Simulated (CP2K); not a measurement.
# Inner-shell spectrum of formamidine, part 2 of 3

Aim: the absorption lines of gas-phase formamidine (C K and N K edges), atom by atom, and how they depend on functional, basis and the core-level correction.

CP2K 2026.2; core excitations of formamidine by linear-response TDDFT with core-valence separation.

So far. Step 2 (Geometry): The optimisation converged. Bond lengths (Å): N1–C2 1.380, C2–N3 1.284, N–H 1.014 to 1.031, C–H 1.098. Step 4 (GW2X correction, C K edge): Against PBEh(45%) in aug-cc-pVTZ, the leading line moves by +5.24 eV, to 287.68 eV.

### Step 5. N K edge, PBEh(45%), aug-cc-pVTZ

Level of this step: core excitations by linear-response TDDFT with core-valence separation, all-electron GAPW, PBEh(45%) (CP2K).

One atom of each bonding pattern is excited: N1 (bonded to C and 2 H) and N3 (bonded to C and H).

Contents of run.inp:

```
&GLOBAL
  PROJECT mol
  RUN_TYPE ENERGY
  PRINT_LEVEL LOW
  PREFERRED_DIAG_LIBRARY SCALAPACK
&END GLOBAL
&FORCE_EVAL
  &DFT
    BASIS_SET_FILE_NAME EMSL_BASIS_SETS
    POTENTIAL_FILE_NAME POTENTIAL
    AUTO_BASIS RI_XAS MEDIUM
    CHARGE 0
    &MGRID
      CUTOFF 300
      REL_CUTOFF 50
      NGRIDS 5
    &END MGRID
    &QS
      METHOD GAPW
    &END QS
    &POISSON
      PERIODIC NONE
      PSOLVER WAVELET
    &END POISSON
    &SCF
      SCF_GUESS RESTART
      EPS_SCF 1.0E-07
      MAX_SCF 60
    &END SCF
    &XC
      &XC_FUNCTIONAL
        &HYB_GGA_XC_PBEH
          _BETA 0.45
        &END HYB_GGA_XC_PBEH
      &END XC_FUNCTIONAL
      &HF
        FRACTION 0.45
        &MEMORY
          MAX_MEMORY 3600
        &END MEMORY
      &END HF
    &END XC
    &XAS_TDP
      &DONOR_STATES
        DEFINE_EXCITED BY_INDEX
        ATOM_LIST 1 3
        STATE_TYPES 1s 1s
        N_SEARCH 3
        LOCALIZE
      &END DONOR_STATES
      TAMM_DANCOFF T
      N_EXCITED 30
      GRID N 150 200
      &KERNEL
        RI_REGION 3
        &XC_FUNCTIONAL
          &HYB_GGA_XC_PBEH
            _BETA 0.45
          &END HYB_GGA_XC_PBEH
        &END XC_FUNCTIONAL
        &EXACT_EXCHANGE
          FRACTION 0.45
        &END EXACT_EXCHANGE
      &END KERNEL
    &END XAS_TDP
    &LOCALIZE
    &END LOCALIZE
  &END DFT
  &SUBSYS
    &CELL
      ABC 11 11 11
      PERIODIC NONE
    &END CELL
    &TOPOLOGY
      &CENTER_COORDINATES
      &END CENTER_COORDINATES
    &END TOPOLOGY
    &COORD
      N     0.194460    0.756579   -0.467851
      C    -0.073083   -0.559725   -0.149714
      N    -0.560141   -1.042333    0.935722
      H     0.217474    1.442410    0.281069
      H     0.803852    0.952319   -1.254559
      H     0.134795   -1.248347   -0.979453
      H    -0.717358   -0.300904    1.634787
    &END COORD
    &KIND N
      BASIS_SET aug-cc-pVTZ
      POTENTIAL ALL
    &END KIND
    &KIND C
      BASIS_SET aug-cc-pVTZ
      POTENTIAL ALL
    &END KIND
    &KIND H
      BASIS_SET aug-cc-pVTZ
      POTENTIAL ALL
    &END KIND
  &END SUBSYS
&END FORCE_EVAL
```

Launch:

```bash
$ OMP_NUM_THREADS=2 cp2k.psmp -i run.inp -o run.out
```

Numbers of over 12 decimals in the logs are rounded to 6 here.

Output:

```text
 [... SCF ...]
 Total energy:                                              -149.895510
 [...]
  # Start of calculations for donor state of type 1s for atom   1 of kind N
    The following localized MO(s) have been associated with the donor state(s)
    based on the overlap with the components of a minimal STO basis:
                                             Spin   MO index     overlap(sum)
                                                1          1          1.00268
[...]
Mulliken population analysis retricted to the associated MO(s) yields:
                                                  Spin  MO index     charge
                                                     1         2      1.005
    Calculations done:
    First singlet XAS excitation energy (eV):                394.738572
  !===========================================================================!
  !     End of TDDFPT driven X-rays absorption spectroscopy calculations      !
  !===========================================================================!
 ENERGY| Total FORCE_EVAL ( QS ) energy [hartree]           -149.895510
```

The job ended after 25 s (2 threads of Arm Neoverse V2, shared host; peak memory 2.7 GiB).

230 basis functions. The leading line of an atom is its first one with 35 % of the strongest within 2.5 eV of its lowest line over the strength cut. The first lines with a strength over 0.0015, states within 0.01 eV together:

| atom | energy (eV) | states | strength, one atom |
| --- | --- | --- | --- |
| N1 (bonded to C and 2 H) | 397.82 | 1 | 0.0088 |
|  | 398.07 | 1 | 0.0175 |
|  | 398.56 | 1 | 0.0254 |
|  | 400.14 | 1 | 0.0063 |
|  | 400.50 | 1 | 0.0060 |
|  | 400.67 | 1 | 0.0052 |
|  | 401.11 | 1 | 0.0021 |
| N3 (bonded to C and H) | 394.74 | 1 | 0.0442 |
|  | 396.94 | 1 | 0.0150 |
|  | 397.83 | 1 | 0.0019 |
|  | 398.93 | 1 | 0.0019 |
|  | 399.10 | 1 | 0.0052 |
|  | 399.22 | 1 | 0.0071 |
|  | 399.84 | 1 | 0.0025 |

On this uncorrected scale the thresholds (GW2X ionisation energy less its shift, from the run below) lie at N1 400.9 and N3 399.2 eV; lines above them are discretised continuum.

Broadened with Gaussians of full width 0.5 eV, alike atoms added (oscillator strength per eV; rows of zeros left out):

| E (eV) | sum | N1 | N3 |
| --- | --- | --- | --- |
| 394.25 | 0.006 | 0.000 | 0.006 |
| 394.50 | 0.044 | 0.000 | 0.044 |
| 394.75 | 0.082 | 0.000 | 0.082 |
| 395.00 | 0.039 | 0.000 | 0.039 |
| 395.25 | 0.005 | 0.000 | 0.005 |
| 396.50 | 0.003 | 0.000 | 0.003 |
| 396.75 | 0.019 | 0.000 | 0.019 |
| 397.00 | 0.027 | 0.000 | 0.027 |
| 397.25 | 0.010 | 0.000 | 0.010 |
| 397.50 | 0.008 | 0.006 | 0.002 |
| 397.75 | 0.030 | 0.026 | 0.003 |
| 398.00 | 0.048 | 0.044 | 0.004 |
| 398.25 | 0.045 | 0.042 | 0.003 |
| 398.50 | 0.052 | 0.050 | 0.002 |
| 398.75 | 0.038 | 0.032 | 0.006 |
| 399.00 | 0.025 | 0.006 | 0.020 |
| 399.25 | 0.023 | 0.000 | 0.022 |
| 399.50 | 0.010 | 0.000 | 0.010 |
| 399.75 | 0.009 | 0.003 | 0.006 |
| 400.00 | 0.018 | 0.011 | 0.007 |
| 400.25 | 0.027 | 0.017 | 0.010 |
| 400.50 | 0.030 | 0.021 | 0.009 |
| 400.75 | 0.023 | 0.017 | 0.006 |
| 401.00 | 0.022 | 0.014 | 0.008 |
| 401.25 | 0.028 | 0.017 | 0.011 |
| 401.50 | 0.020 | 0.016 | 0.005 |
| 401.75 | 0.015 | 0.015 | 0.001 |
| 402.00 | 0.010 | 0.008 | 0.002 |
| 402.25 | 0.013 | 0.005 | 0.007 |
| 402.50 | 0.021 | 0.005 | 0.015 |
| 402.75 | 0.020 | 0.003 | 0.017 |
| 403.00 | 0.014 | 0.004 | 0.010 |
| 403.25 | 0.025 | 0.015 | 0.010 |
| 403.50 | 0.036 | 0.025 | 0.010 |
| 403.75 | 0.028 | 0.023 | 0.005 |
| 404.00 | 0.018 | 0.012 | 0.006 |
| 404.25 | 0.022 | 0.005 | 0.016 |
| 404.50 | 0.033 | 0.004 | 0.029 |
| 404.75 | 0.029 | 0.002 | 0.027 |
| 405.00 | 0.015 | 0.003 | 0.012 |
| 405.25 | 0.019 | 0.009 | 0.010 |
| 405.50 | 0.027 | 0.016 | 0.010 |
| 405.75 | 0.030 | 0.025 | 0.005 |
| 406.00 | 0.028 | 0.026 | 0.002 |

### Step 6. GW2X correction, N K edge

Changed: GW2X switched on. The orbitals of the earlier run with this functional and basis are copied in, so most of the SCF is skipped.

Edit run.inp of step 5 so:

```diff
@@ -64,2 +64,4 @@
       &END KERNEL
+      &GW2X
+      &END GW2X
     &END XAS_TDP
```

Output:

```text
 [... SCF ...]
 Total energy:                                              -149.895510
 [...]
  # Start of calculations for donor state of type 1s for atom   1 of kind N
    The following localized MO(s) have been associated with the donor state(s)
    based on the overlap with the components of a minimal STO basis:
                                             Spin   MO index     overlap(sum)
                                                1          1          1.00268
[...]
4                        0.000063
      Final GW2X shift for this donor MO (eV):   3.576814
    Calculations done:
    First singlet XAS excitation energy (eV):                398.315386
    Ionization potentials for XPS (GW2X):                    402.826003
  !===========================================================================!
  !     End of TDDFPT driven X-rays absorption spectroscopy calculations      !
  !===========================================================================!
 ENERGY| Total FORCE_EVAL ( QS ) energy [hartree]           -149.131058
```

Wall time 28 s (2 threads); peak memory 3.1 GiB.

The closing ENERGY line (-149.131 Ha) differs from the SCF total energy (-149.896 Ha); it is printed after the GW2X step and isn't used here.

Against PBEh(45%) in aug-cc-pVTZ, the leading lines move by +3.93 eV (N1, to 402.00) and +3.57 eV (N3, to 398.31).

| atom | GW2X shift (eV) | core ionisation energy (eV) | leading line (eV) | term value (eV) |
| --- | --- | --- | --- | --- |
| N1 | 3.93 | 404.80 | 402.00 | 2.80 |
| N3 | 3.58 | 402.83 | 398.31 | 4.52 |

### Step 7. Another functional, C K edge

Changed: functional from PBEh(45%) to BHandHLYP.

Contents of run.inp:

```
&GLOBAL
  PROJECT mol
  RUN_TYPE ENERGY
  PRINT_LEVEL LOW
  PREFERRED_DIAG_LIBRARY SCALAPACK
&END GLOBAL
&FORCE_EVAL
  &DFT
    BASIS_SET_FILE_NAME EMSL_BASIS_SETS
    POTENTIAL_FILE_NAME POTENTIAL
    AUTO_BASIS RI_XAS MEDIUM
    CHARGE 0
    &MGRID
      CUTOFF 300
      REL_CUTOFF 50
      NGRIDS 5
    &END MGRID
    &QS
      METHOD GAPW
    &END QS
    &POISSON
      PERIODIC NONE
      PSOLVER WAVELET
    &END POISSON
    &SCF
      SCF_GUESS ATOMIC
      EPS_SCF 1.0E-07
      MAX_SCF 60
    &END SCF
    &XC
      &XC_FUNCTIONAL
        &HYB_GGA_XC_BHANDHLYP
        &END HYB_GGA_XC_BHANDHLYP
      &END XC_FUNCTIONAL
      &HF
        FRACTION 0.5
        &MEMORY
          MAX_MEMORY 3600
        &END MEMORY
      &END HF
    &END XC
    &XAS_TDP
      &DONOR_STATES
        DEFINE_EXCITED BY_INDEX
        ATOM_LIST 2
        STATE_TYPES 1s
        N_SEARCH 3
        LOCALIZE
      &END DONOR_STATES
      TAMM_DANCOFF T
      N_EXCITED 30
      GRID C 150 200
      &KERNEL
        RI_REGION 3
        &XC_FUNCTIONAL
          &HYB_GGA_XC_BHANDHLYP
          &END HYB_GGA_XC_BHANDHLYP
        &END XC_FUNCTIONAL
        &EXACT_EXCHANGE
          FRACTION 0.5
        &END EXACT_EXCHANGE
      &END KERNEL
    &END XAS_TDP
    &LOCALIZE
    &END LOCALIZE
  &END DFT
  &SUBSYS
    &CELL
      ABC 11 11 11
      PERIODIC NONE
    &END CELL
    &TOPOLOGY
      &CENTER_COORDINATES
      &END CENTER_COORDINATES
    &END TOPOLOGY
    &COORD
      N     0.194460    0.756579   -0.467851
      C    -0.073083   -0.559725   -0.149714
      N    -0.560141   -1.042333    0.935722
      H     0.217474    1.442410    0.281069
      H     0.803852    0.952319   -1.254559
      H     0.134795   -1.248347   -0.979453
      H    -0.717358   -0.300904    1.634787
    &END COORD
    &KIND N
      BASIS_SET aug-cc-pVTZ
      POTENTIAL ALL
    &END KIND
    &KIND C
      BASIS_SET aug-cc-pVTZ
      POTENTIAL ALL
    &END KIND
    &KIND H
      BASIS_SET aug-cc-pVTZ
      POTENTIAL ALL
    &END KIND
  &END SUBSYS
&END FORCE_EVAL
```

Output:

```text
 [... SCF ...]
 Total energy:                                              -149.971107
 [...]
  # Start of calculations for donor state of type 1s for atom   2 of kind C
    The following localized MO(s) have been associated with the donor state(s)
    based on the overlap with the components of a minimal STO basis:
                                             Spin   MO index     overlap(sum)
                                                1          3          1.00720
    The next best overlap for spin 1 is 0.00000 for MO with index    1
    Mulliken population analysis retricted to the associated MO(s) yields:
                                                  Spin  MO index     charge
                                                     1         3      1.008
    Calculations done:
    First singlet XAS excitation energy (eV):                284.337434
  !===========================================================================!
  !     End of TDDFPT driven X-rays absorption spectroscopy calculations      !
  !===========================================================================!
 ENERGY| Total FORCE_EVAL ( QS ) energy [hartree]           -149.971107
```

Run time: 58 s. Hardware: 2 threads; peak memory 2.8 GiB; 1.8 min of CPU time.

Against PBEh(45%) in aug-cc-pVTZ, the leading line moves by +1.90 eV, to 284.34 eV; the strength of C2's goes from 0.0698 to 0.0745. The next line of C2 over the strength cut lies 3.17 eV higher, against 3.03.

### Step 8. Another functional, N K edge

Changed: functional from PBEh(45%) to PBEh(60%).

Edit run.inp of step 5 so:

```diff
@@ -25,3 +25,3 @@
     &SCF
-      SCF_GUESS RESTART
+      SCF_GUESS ATOMIC
       EPS_SCF 1.0E-07
@@ -32,3 +32,3 @@
         &HYB_GGA_XC_PBEH
-          _BETA 0.45
+          _BETA 0.60
         &END HYB_GGA_XC_PBEH
@@ -36,3 +36,3 @@
       &HF
-        FRACTION 0.45
+        FRACTION 0.6
         &MEMORY
@@ -57,3 +57,3 @@
           &HYB_GGA_XC_PBEH
-            _BETA 0.45
+            _BETA 0.60
           &END HYB_GGA_XC_PBEH
@@ -61,3 +61,3 @@
         &EXACT_EXCHANGE
-          FRACTION 0.45
+          FRACTION 0.6
         &END EXACT_EXCHANGE
```

Output:

```text
 [... SCF ...]
 Total energy:                                              -149.902373
 [...]
  # Start of calculations for donor state of type 1s for atom   1 of kind N
    The following localized MO(s) have been associated with the donor state(s)
    based on the overlap with the components of a minimal STO basis:
                                             Spin   MO index     overlap(sum)
                                                1          1          1.00188
[...]
Mulliken population analysis retricted to the associated MO(s) yields:
                                                  Spin  MO index     charge
                                                     1         2      1.003
    Calculations done:
    First singlet XAS excitation energy (eV):                399.616812
  !===========================================================================!
  !     End of TDDFPT driven X-rays absorption spectroscopy calculations      !
  !===========================================================================!
 ENERGY| Total FORCE_EVAL ( QS ) energy [hartree]           -149.902373
```

Wall time 63 s (2 threads); peak memory 2.8 GiB.

Against PBEh(45%) in aug-cc-pVTZ, the leading line moves by +4.88 eV, to 399.62 eV; the strength of N3's goes from 0.0442 to 0.0524. For N1 the rule picks another line of the list in the two runs, so no shift is given. The next line of N3 over the strength cut lies 2.83 eV higher, against 2.20.

### Step 9. Another basis, C K edge

Changed: basis from aug-cc-pVTZ to pc-2.

Contents of run.inp:

```
&GLOBAL
  PROJECT mol
  RUN_TYPE ENERGY
  PRINT_LEVEL LOW
  PREFERRED_DIAG_LIBRARY SCALAPACK
&END GLOBAL
&FORCE_EVAL
  &DFT
    BASIS_SET_FILE_NAME EMSL_BASIS_SETS
    POTENTIAL_FILE_NAME POTENTIAL
    AUTO_BASIS RI_XAS MEDIUM
    CHARGE 0
    &MGRID
      CUTOFF 300
      REL_CUTOFF 50
      NGRIDS 5
    &END MGRID
    &QS
      METHOD GAPW
    &END QS
    &POISSON
      PERIODIC NONE
      PSOLVER WAVELET
    &END POISSON
    &SCF
      SCF_GUESS ATOMIC
      EPS_SCF 1.0E-07
      MAX_SCF 60
    &END SCF
    &XC
      &XC_FUNCTIONAL
        &HYB_GGA_XC_PBEH
          _BETA 0.45
        &END HYB_GGA_XC_PBEH
      &END XC_FUNCTIONAL
      &HF
        FRACTION 0.45
        &MEMORY
          MAX_MEMORY 3600
        &END MEMORY
      &END HF
    &END XC
    &XAS_TDP
      &DONOR_STATES
        DEFINE_EXCITED BY_INDEX
        ATOM_LIST 2
        STATE_TYPES 1s
        N_SEARCH 3
        LOCALIZE
      &END DONOR_STATES
      TAMM_DANCOFF T
      N_EXCITED 30
      GRID C 150 200
      &KERNEL
        RI_REGION 3
        &XC_FUNCTIONAL
          &HYB_GGA_XC_PBEH
            _BETA 0.45
          &END HYB_GGA_XC_PBEH
        &END XC_FUNCTIONAL
        &EXACT_EXCHANGE
          FRACTION 0.45
        &END EXACT_EXCHANGE
      &END KERNEL
    &END XAS_TDP
    &LOCALIZE
    &END LOCALIZE
  &END DFT
  &SUBSYS
    &CELL
      ABC 11 11 11
      PERIODIC NONE
    &END CELL
    &TOPOLOGY
      &CENTER_COORDINATES
      &END CENTER_COORDINATES
    &END TOPOLOGY
    &COORD
      N     0.194460    0.756579   -0.467851
      C    -0.073083   -0.559725   -0.149714
      N    -0.560141   -1.042333    0.935722
      H     0.217474    1.442410    0.281069
      H     0.803852    0.952319   -1.254559
      H     0.134795   -1.248347   -0.979453
      H    -0.717358   -0.300904    1.634787
    &END COORD
    &KIND N
      BASIS_SET pc-2
      POTENTIAL ALL
    &END KIND
    &KIND C
      BASIS_SET pc-2
      POTENTIAL ALL
    &END KIND
    &KIND H
      BASIS_SET pc-2
      POTENTIAL ALL
    &END KIND
  &END SUBSYS
&END FORCE_EVAL
```

Output:

```text
 [... SCF ...]
 Total energy:                                              -149.898943
 [...]
  # Start of calculations for donor state of type 1s for atom   2 of kind C
    The following localized MO(s) have been associated with the donor state(s)
    based on the overlap with the components of a minimal STO basis:
                                             Spin   MO index     overlap(sum)
                                                1          3          0.99808
    The next best overlap for spin 1 is 0.00000 for MO with index    1
    Mulliken population analysis retricted to the associated MO(s) yields:
                                                  Spin  MO index     charge
                                                     1         3      0.999
    Calculations done:
    First singlet XAS excitation energy (eV):                282.522528
  !===========================================================================!
  !     End of TDDFPT driven X-rays absorption spectroscopy calculations      !
  !===========================================================================!
 ENERGY| Total FORCE_EVAL ( QS ) energy [hartree]           -149.898943
```

The job ended after 26 s (2 threads; peak memory 1.3 GiB; 45 s of CPU time).

Against PBEh(45%) in aug-cc-pVTZ, the leading line moves by +0.08 eV, to 282.52 eV. The next line of C2 over the strength cut lies 3.29 eV higher, against 3.03.

| atom | energy (eV) | states | strength, one atom |
| --- | --- | --- | --- |
| C2 (bonded to 2 N and H) | 282.52 | 1 | 0.0717 |
|  | 285.81 | 1 | 0.0187 |
|  | 286.40 | 1 | 0.0034 |
|  | 287.36 | 1 | 0.0068 |

[end of part 2 of 3]

[Banner, clock and machine lines of the logs are left out without a mark of their own.]

[Logs are printed without paths, hosts, clocks, repeated set-up lines and the standing remarks that a program may print on its own settings, such as how far it seeks lower states.]

[Hosts, paths, dates, database ids (printed as entryN), source tags and the programs' standing remarks are cut or masked in the printed files.]
